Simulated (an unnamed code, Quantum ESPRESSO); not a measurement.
# Complex bands of SrTiO3, cubic perovskite type, lattice constant set to 3.881 Å, part 4 of 4

How good a tunnel barrier is SrTiO3, cubic perovskite type, lattice constant set to 3.881 Å?

Quantum ESPRESSO 7.5; plane-wave DFT, LDA, GBRV ultrasoft pseudopotentials; cross-check by the unnamed code with PAW datasets.

So far. Step 2 (Self-consistent run): The run needed 11 iterations to bring the estimated error under 1e-09 Ry.

### Step 6. Cross-check with the unnamed code

As a check, the same structure is run in the unnamed code.

Level of this step: plane-wave DFT, LDA, unnamed-code PAW (unnamed code).

Contents of input.yaml:

```yaml
crystal:
  lattice:
    - [3.881, 0.0, 0.0]
    - [0.0, 3.881, 0.0]
    - [0.0, 0.0, 3.881]
  atoms:
    - { symbol: Sr, position: [0.0, 0.0, 0.0] }
    - { symbol: O, position: [0.5, 0.5, 0.0] }
    - { symbol: Ti, position: [0.5, 0.5, 0.5] }
    - { symbol: O, position: [0.5, 0.0, 0.5] }
    - { symbol: O, position: [0.0, 0.5, 0.5] }
kpoints:
  mp_grid: { grid: [6, 6, 6] }
hamiltonian:
  xc: lda
scf:
  occupations: { method: fixed }
  convergence: { dr2_threshold: 1.0e-09 }
output:
  transmission:
    leads: [[0, 0]]
    kpoints: [[0, 0], [0.5, 0], [0.5, 0.5], [0.25, 0]]
    e_range: [-2.04, 4.93]
    de: 0.17
```

The run is started by

```bash
$ dft run input.yaml --threads 2 --pin off --max-ram 4096MiB --backend cpu --events-out ev --progress --plain --runs-dir out
```

Numbers of over 12 decimals in the logs are rounded to 6 here.

Log:

```text
Engine: dft, x86_64-unknown-linux-gnu
Pseudopotentials: kind: paw
Pseudopotential: Sr, paw, valence charge 10, recommended cutoff 420 eV (normal), Sr.paw
Pseudopotential: O, paw, valence charge 6, recommended cutoff 420 eV (normal), O.paw
Pseudopotential: Ti, paw, valence charge 12, recommended cutoff 420 eV (normal), Ti.paw
Functional definition: SPW92
  exchange = slater_x
  correlation = pw_c
Crystal: 5 atoms, lattice volume = 58.456 Å³
Basis set: ecut = 420 eV, 1189 PW (Γ)
Bands: 25, of which v1, the nominal top of the filled ones, is band 20 counted from 1 (19 counted from 0)
Symmetry: 48 space group operations
Space group: Pm-3m (ITA 221), of the structure as read, at distance tolerance 3.9e-5 Å
k-points: 20 of 216
Non-local potential: Sr, projectors of the file, l = 0: 3, l = 1: 2, l = 2: 2
Non-local potential: O, projectors of the file, l = 0: 2, l = 1: 2, l = 2: 1
Non-local potential: Ti, projectors of the file, l = 0: 3, l = 1: 2, l = 2: 3, l = 3: 1
PAW form: soft (Blöchl's): semilocal exchange-correlation on the pseudo side does not see the compensation charge
PAW frozen core: Sr, regenerated for the run's functional, and the local potential with it (the file was generated under x = pbe(κ = 0.804, μ = 0.219515), c = pbe(β = 0.066725))
PAW frozen core: O, regenerated for the run's functional, and the local potential with it (the file was generated under x = pbe(κ = 0.804, μ = 0.219515), c = pbe(β = 0.066725))
PAW frozen core: Ti, regenerated for the run's functional, and the local potential with it (the file was generated under x = pbe(κ = 0.804, μ = 0.219515), c = pbe(β = 0.066725))
PAW one-centre angular grid: Sr, 110 points (default); XC on 64 Gauss nodes
PAW one-centre angular grid: O, 110 points (default); XC on 64 Gauss nodes
PAW one-centre angular grid: Ti, 590 points (default); XC on 64 Gauss nodes
Initial density: superposition of atomic densities (neutral atoms: chi_scale 0, normalization atom), corrected by the library's trained network
Initial wavefunctions: pseudopotential atomic-orbital guess
Functional: x = slater, c = lda
SCF iter   1: F=—  HF=-7569.451051 eV  |F-HF|=—  |Δ(HF+E_count)|=         —  Δρ=1.92e-2  dr2=2.01e-1  ethr=1.77e-3  ⟨swp⟩=4.5  Hψ=2162  notcnv=0  defer=41
preconditioner: auto → Resta (q_TF=auto, 2.561 Å⁻¹)  ε∞=5.8  [insulator: Δε(μ)=1.558 eV  Ē_g=12.195 eV  n_scr=18 (ndim 8)  ℏωp=26.6 eV  f_vac=0.000  ε∞_Penn≈5.8]
SCF iter   2: F=—  HF=-7569.418025 eV  |F-HF|=—  |Δ(HF+E_count)|=   3.30e-2  Δρ=9.57e-3  dr2=4.09e-2  ethr=5.02e-4  ⟨swp⟩=2.0  Hψ=883  notcnv=0  defer=46
SCF iter   3: F=—  HF=-7569.410017 eV  |F-HF|=—  |Δ(HF+E_count)|=   8.01e-3  Δρ=2.97e-3  dr2=3.54e-3  ethr=1.02e-4  ⟨swp⟩=2.0  Hψ=718  notcnv=0  defer=45
SCF iter   4: F=—  HF=-7569.409073 eV  |F-HF|=—  |Δ(HF+E_count)|=   9.44e-4  Δρ=7.39e-4  dr2=1.75e-4  ethr=8.85e-6  ⟨swp⟩=2.1  Hψ=726  notcnv=0  defer=52
SCF iter   5: F=—  HF=-7569.409039 eV  |F-HF|=—  |Δ(HF+E_count)|=   3.40e-5  Δρ=9.40e-5  dr2=6.40e-6  ethr=4.38e-7  ⟨swp⟩=1.8  Hψ=655  notcnv=0  defer=40
SCF iter   6: F=—  HF=-7569.409033 eV  |F-HF|=—  |Δ(HF+E_count)|=   6.39e-6  Δρ=3.45e-5  dr2=4.81e-7  ethr=1.60e-8  ⟨swp⟩=2.0  Hψ=774  notcnv=0  defer=24
SCF iter   7: F=—  HF=-7569.409035 eV  |F-HF|=—  |Δ(HF+E_count)|=   2.47e-6  Δρ=4.52e-6  dr2=1.68e-8  ethr=1.20e-9  ⟨swp⟩=2.9  Hψ=942  notcnv=0  defer=22
SCF iter   8: F=-7569.409035 eV  HF=-7569.409035 eV  |F-HF|=4.97e-10  |Δ(HF+E_count)|=  1.66e-10  Δρ=1.15e-6  dr2=8.08e-10  ethr=2.50e-12  ⟨swp⟩=8.4  Hψ=2312  notcnv=0
SCF 1 converged in 8 iterations: F = -7569.409035 eV  dr2 = 8.08e-10
  greatest PAW one-centre occupation: 0.999 electrons in one spin orbital (limit 2), on the Ti atom at site 2 (counted from 0), in its partial waves of l = 0
transmission: 7 of 28 steps passed
transmission: 14 of 28 steps passed
transmission: 21 of 28 steps passed
transmission: 28 of 28 steps passed
SCF converged after 8 iterations
Free energy (F): -7569.409035 eV
Harris-Foulkes:  -7569.409035 eV  (|F-HF|=4.97e-10)
Internal energy: -7569.409035 eV  (E = F + TS)
E sigma→0 (E₀):  -7569.409035 eV
Fermi energy:    9.870431 eV
--- Per-component energies (eV) ---
  E_band       = -204.040877
  E_kinetic    = 1045.109887
  E_local      = -2365.488273  (includes V_loc(G=0)·N_el)
  E_nonlocal   = 361.654419
  E_hartree    = 822.198699
  E_xc         = -489.860709
  E_vxc        = -568.543320  (∫ρ·V_xc dr)
  E_paw        = -4034.759647  (= ΣΔE_a)
  E_vpaw       = -321.179291  (= ΣTr[D̂ρ^β])
  E_aug_tail   = 0.007715  (compensation charges beyond the density's cutoff)
  E_ewald      = -2909.181976
  E_core_change = 0.910850  (= ΣΔE_core)
  E_smearing   = -0.000000  (= −TS)
  E_closure    = 0.000000  (closes the sum)
  Σ components = -7569.409035   (vs F -7569.409035, Δ=0.00e0)
--- Band table (eV; the first three rows and the last of 20) ---
  k-point 0: bands = [... 16 lower, 8.6485, 9.5337, 9.5337, 9.5337, 11.6854, 11.6854, 11.6854, 14.3734, ... 1 higher]
  k-point 1: bands = [... 16 lower, 8.4020, 8.7527, 9.3777, 9.3777, 11.7291, 12.2970, 12.2970, 14.3868, ... 1 higher]
  k-point 2: bands = [... 16 lower, 7.7011, 7.9730, 9.2070, 9.2070, 11.8201, 13.2831, 13.2831, 14.3982, ... 1 higher]
  k-point 19: bands = [... 16 lower, 6.0505, 9.8704, 9.8704, 9.8704, 14.4426, 14.4426, 14.4426, 16.8339, ... 1 higher]
--- Transmission ---
  basis      : 137 plane waves across, 7 finite elements along
  points     : 4, as listed
  energies   : 42 from -2.040000 to 4.930000 eV about the Fermi level, 0.170000 eV apart; the leads are filled to 0.907494 eV, and channels, transmission and decay are at 0.850000 eV
  crystal 0  : Sr1O3Ti1, at the sites [0, 0], period 3.8810 Å: whole cells are its period
    offset         : up to 0.0000 Å between an atom of the period and one for which it stands
    channels       : 0.000000e0 a spin
    conductance    : none, the energies end too early or step too widely for 300 K: set another output.transmission.e_range or a lower de, or, where they end at an eighth of basis.ecutwfc, a higher one
    slowest decay  : 0.2414 /Å at (0.0000, 0.0000)
```

Wall time 17 s (2 threads of Intel Xeon Platinum 8559C (Emerald Rapids), shared host); peak memory 0.49 GiB; 22 s of CPU time.

Numbers from this step:

```
free energy                                      : -7569.4090 eV
gap by band count                                : 1.815 eV
symmetry operations                              : 48
slowest decay at the grid energy nearest mid-gap : 0.2414 Å⁻¹
peak of the smallest κ at the zone centre        : 0.2414 Å⁻¹
peak of the smallest κ at (1/2, 0)               : 0.2791 Å⁻¹
peak of the smallest κ at (1/2, 1/2)             : 0.3442 Å⁻¹
peak of the smallest κ at (1/4, 0)               : 0.2678 Å⁻¹
valence top, on the run's zero                   : 9.870 eV
```

K across = (0, 0) in the cell's reciprocal vectors; values within 0.0025 1/Å of each other count once, columns are sorted by size at each energy, a dash where no further value was kept. The Im kz of the slowest decaying states by energy, zero at the highest filled level of the SCF mesh:

```tsv
energy (eV)	decay 1 (Å⁻¹)	decay 2 (Å⁻¹)	decay 3 (Å⁻¹)
-2.04	0.355	0.941	1.12
-1.70	0.409	0.922	1.11
-1.36	0.449	0.875	0.902
-1.02	0.182	0.215	0.480
-0.68	0.300	0.325	0.504
-0.34	0.386	0.434	0.521
0.00	0.147	0.226	0.426
0.34	0.198	0.254	0.452
0.68	0.230	0.252	0.470
1.02	0.232	0.251	0.480
1.36	0.190	0.265	0.485
1.53	0.156	0.270	0.485
1.87	0.276	0.482	0.542
2.21	0.277	0.461	0.476
2.55	0.273	0.464	0.521
2.89	0.263	0.449	0.505
3.23	0.248	0.428	0.485
3.57	0.224	0.402	0.459
3.91	0.0867	0.189	0.368
4.25	0.131	0.235	0.320
4.59	0.313	0.336	0.391
4.93	0.216	0.227	0.349
```

K across = (0, 0) in the cell's reciprocal vectors. Table of Re kz of states that move upwards by energy, zero at the highest filled level of the SCF mesh:

```tsv
energy (eV)	channel 1 (Å⁻¹)	channel 2 (Å⁻¹)	channel 3 (Å⁻¹)	channel 4 (Å⁻¹)
-2.04	-0.676	-0.496	-0.473	-0.473
-1.70	-0.408	-0.404	-0.323	-0.323
-1.36	-0.324	-0.194	-0.159	-0.159
-1.02	-0.248	-	-	-
-0.68	-0.576	-0.576	-0.165	-
-0.34	-0.0220	-0.0220	-0.0104	-
0.00	-	-	-	-
0.34	-	-	-	-
0.68	-	-	-	-
1.02	-	-	-	-
1.36	-	-	-	-
1.87	0.0732	0.0732	0.307	-
2.21	0.209	0.209	-	-
2.55	0.303	0.303	-	-
2.89	0.391	0.391	-	-
3.23	0.484	0.484	-	-
3.57	0.595	0.595	-	-
3.91	-	-	-	-
4.25	-	-	-	-
4.59	0.0815	-	-	-
4.93	0.192	-	-	-
```

K across = (1/2, 0) in the cell's reciprocal vectors; values within 0.0025 1/Å of each other count once, columns are sorted by size at each energy, a dash where no further value was kept. The Im kz of the slowest decaying states by energy, zero at the highest filled level of the SCF mesh:

```tsv
energy (eV)	decay 1 (Å⁻¹)	decay 2 (Å⁻¹)	decay 3 (Å⁻¹)
-2.04	0.332	0.372	0.380
-1.87	0.254	0.303	0.436
-1.53	0.158	0.319	0.514
-1.36	0.288	0.468	0.543
-1.02	0.424	0.588	0.606
-0.85	0.471	0.606	0.651
-0.68	0.0666	0.0862	0.511
-0.34	0.175	0.219	0.575
-0.17	0.203	0.248	0.602
0.00	0.176	0.225	0.267
0.17	0.242	0.279	0.311
0.34	0.256	0.285	0.443
0.68	0.278	0.285	0.561
0.85	0.279	0.286	0.567
1.02	0.269	0.293	0.571
1.36	0.234	0.302	0.572
1.53	0.208	0.305	0.569
1.87	0.115	0.308	0.560
2.04	0.308	0.552	0.707
2.21	0.306	0.543	0.707
2.55	0.301	0.518	0.705
2.72	0.296	0.503	0.704
3.06	0.284	0.462	0.702
3.23	0.275	0.435	0.704
3.57	0.251	0.353	0.748
3.74	0.236	0.276	0.719
3.91	0.0796	0.216	0.276
4.25	0.157	0.238	0.420
4.42	0.103	0.156	0.283
4.76	0.298	0.350	0.466
4.93	0.337	0.377	0.470
```

K across = (1/2, 1/2) in the cell's reciprocal vectors; values within 0.0025 1/Å of each other count once, columns are sorted by size at each energy, a dash where no further value was kept. Table of Im kz of the slowest decaying states by energy, zero at the highest filled level of the SCF mesh:

```tsv
energy (eV)	decay 1 (Å⁻¹)	decay 2 (Å⁻¹)	decay 3 (Å⁻¹)
-2.04	0.186	0.558	1.08
-1.87	0.157	0.575	1.09
-1.53	0.116	0.607	1.09
-1.36	0.158	0.621	1.10
-1.02	0.213	0.647	1.03
-0.85	0.233	0.658	0.968
-0.68	0.250	0.669	0.895
-0.34	0.278	0.673	0.689
-0.17	0.289	0.430	0.698
0.00	0.0193	0.0667	0.299
0.17	0.183	0.308	0.562
0.34	0.254	0.315	0.702
0.68	0.327	0.348	0.735
0.85	0.332	0.383	0.742
1.02	0.336	0.413	0.748
1.36	0.341	0.462	0.758
1.53	0.343	0.483	0.763
1.87	0.344	0.517	0.772
2.04	0.344	0.532	0.776
2.21	0.343	0.545	0.780
2.55	0.338	0.567	0.787
2.72	0.335	0.576	0.738
3.06	0.326	0.590	0.618
3.23	0.321	0.551	0.596
3.57	0.307	0.384	0.606
3.74	0.256	0.298	0.610
3.91	0.289	0.563	0.614
4.25	0.266	0.272	0.622
4.42	0.251	0.625	0.793
4.76	0.199	0.216	0.394
4.93	0.194	0.254	0.500
```

K across = (1/4, 0) in the cell's reciprocal vectors; values within 0.0025 1/Å of each other count once, columns are sorted by size at each energy, a dash where no further value was kept. Im kz of the slowest decaying states against energy, zero at the highest filled level of the SCF mesh:

```tsv
energy (eV)	decay 1 (Å⁻¹)	decay 2 (Å⁻¹)	decay 3 (Å⁻¹)
-2.04	0.293	0.345	0.603
-1.87	0.0178	0.0821	0.252
-1.70	0.0236	0.247	0.362
-1.53	0.179	0.182	0.333
-1.36	0.143	0.308	0.398
-1.02	0.0566	0.460	0.495
-0.85	0.441	0.499	0.532
-0.68	0.213	0.530	0.564
-0.51	0.0857	0.115	0.308
-0.34	0.145	0.188	0.366
-0.17	0.181	0.226	0.400
0.00	0.206	0.249	0.422
0.17	0.227	0.263	0.438
0.34	0.243	0.270	0.448
0.68	0.268	0.460	0.659
0.85	0.263	0.277	0.461
1.02	0.252	0.285	0.461
1.19	0.235	0.291	0.458
1.36	0.213	0.296	0.454
1.53	0.183	0.300	0.447
1.70	0.140	0.303	0.438
1.87	0.0585	0.305	0.427
2.04	0.306	0.412	0.688
2.21	0.307	0.394	0.688
2.55	0.310	0.340	0.685
2.72	0.293	0.321	0.664
2.89	0.200	0.356	0.392
3.06	0.251	0.331	0.390
3.23	0.255	0.410	0.595
3.40	0.249	0.422	0.660
3.57	0.239	0.429	0.643
3.74	0.225	0.431	0.626
3.91	0.0849	0.207	0.430
4.25	0.151	0.210	0.238
4.42	0.0974	0.259	0.282
4.59	0.296	0.318	0.401
4.76	0.326	0.348	0.386
4.93	0.351	0.368	0.375
```

### Step 7. The arithmetic

T falls as exp(−2κd). With κ = 0.239 1/Å, 10 Å of barrier pass exp(−2 × 0.239 × 10) = 0.0085 of that channel, interfaces aside.

### Step 8. Results

| Item | Value |
| --- | --- |
| gap on the SCF mesh | 1.82 eV |
| smallest κ at mid-gap among the four k points, at the zone centre | 0.239 Å⁻¹ |
| peak of the smallest κ in the stop band at the zone centre | 0.242 Å⁻¹ |
| peak of the smallest κ in the stop band at (1/2, 0) | 0.279 Å⁻¹ |
| peak of the smallest κ in the stop band at (1/2, 1/2) | 0.345 Å⁻¹ |
| peak of the smallest κ in the stop band at (1/4, 0) | 0.268 Å⁻¹ |
| energy of the peak at the zone centre, over the highest filled level | 0.85 eV |
| peak at the zone centre by the unnamed code | 0.241 Å⁻¹ |

**Reading.** With a gap of 1.82 eV on the mesh, the smallest κ at mid-gap among the four k points, at the zone centre is 0.239 Å⁻¹ (LDA, GBRV ultrasoft). For a barrier with the Fermi level at mid-gap the slowest state found, at the zone centre, loses a factor of ten in probability every 4.8 Å or so. Stop bands away from the zone centre are mostly wider than the gap, so their peaks can lie above the conduction bottom. At the zone centre pwcond's peak is 0.242 and the unnamed code's 0.241 1/Å, 0 % apart. A semilocal gap is too small, often by a third to a half and by more in narrow-gap crystals, so real barriers decay faster. Spin-orbit coupling is left out; depending on the atoms that carry the levels of interest, it can split and shift them by tens to hundreds of meV.

[Logs are printed without paths, hosts, clocks, repeated set-up lines and the standing remarks that a program may print on its own settings, such as how far it seeks lower states.]

[Hosts, paths, dates, database ids (printed as entryN), source tags and the programs' standing remarks are cut or masked in the printed files.]

[Maps of the electrostatic potential energy from the unnamed code leave out the sawtooth potential of an applied field or a dipole correction, so their vacuum need not be flat; planar profiles and work functions include it.]
